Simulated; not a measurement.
# Sc2NOF MXene bilayer, AA: gap against applied field, fitted and tested on a withheld row

System: Sc2NOF MXene bilayer, AA, 2 F, 4 Sc, 2 N and 2 O in the cell. Cell as run: a = 3.199, b = 3.199, c = 28.650 Å, angles 90.0, 90.0, 120.0°, 10 atoms. From the study “Sc2NOF MXene bilayer (AA) in a perpendicular field”.

Method: plane-wave DFT, LDA, built-in PAW (set soft_1); response to a field along the normal, atoms held; PAW set soft_1. The program's warnings: xc potential rough in thin density. Semilocal functionals give gaps that are too small, and excitons are not included.

The smaller of the gaps on the path and on the k-mesh, counted as 0 under 0.03 eV; in a wide-gap layer a fall can come from a state in the tilted vacuum.

Results; the value marked ? is withheld:

```csv
applied field (V/Å),gap (eV)
-0.25,3.2456
-0.03,2.9130
0,2.8648
0.03,2.8163
0.15,?
0.25,2.4558
```

Q: What gap should the row at applied field = 0.15 V/Å hold? Fit a suitable law to the other rows.

**Law.** A field shifts band edges to first order where they sit on different layers and to second order through mixing, so the gap is fitted as a parabola in the field. In symbols, E_g = c0 + c1 F + c2 F², with gap in eV.

**Fit.** Least squares on 5 rows gives c0 = 2.86484, c1 = -1.58006 and c2 = -0.226164.

```csv
applied field (V/Å),computed,fit,computed − fit
-0.25,3.2456,3.24572,-0.00012
-0.03,2.9130,2.91204,0.00096
0,2.8648,2.86484,-0.00004
0.03,2.8163,2.81723,-0.00093
0.25,2.4558,2.45569,0.00011
```

The linear term is -1.58 eV per V/Å and the quadratic one -0.226 eV per (V/Å)².

**Prediction.** At applied field = 0.15 V/Å the law predicts 2.62274 eV. The computed value is 2.6204 eV, 0.00234 below the prediction (0.1 % of it). The row lies between fitted rows, so this is an interpolation. The miss is 3.9 times the rms residual of the fit, 0.00060.

Wall times in the study that this comes from, which may hold more runs than are used here (LDA, Sc2NOF, 10 atoms, k-mesh 18×18×1, cutoff 420 eV), all on 4 threads of Arm Neoverse V2, shared host:

| run | runs | wall time |
| --- | --- | --- |
| SCF, bands and DOS | 2 | 43 to 44 s each |
| SCF and bands | 4 | 28 to 30 s each |

[Logs are printed without paths, hosts, clocks, repeated set-up lines and the standing remarks that a program may print on its own settings, such as how far it seeks lower states.]

[Hosts, paths, dates, database ids (printed as entryN), source tags and the programs' standing remarks are cut or masked in the printed files.]

[Maps of the electrostatic potential energy from the program leave out the sawtooth potential of an applied field or a dipole correction, so their vacuum need not be flat; planar profiles and work functions include it.]
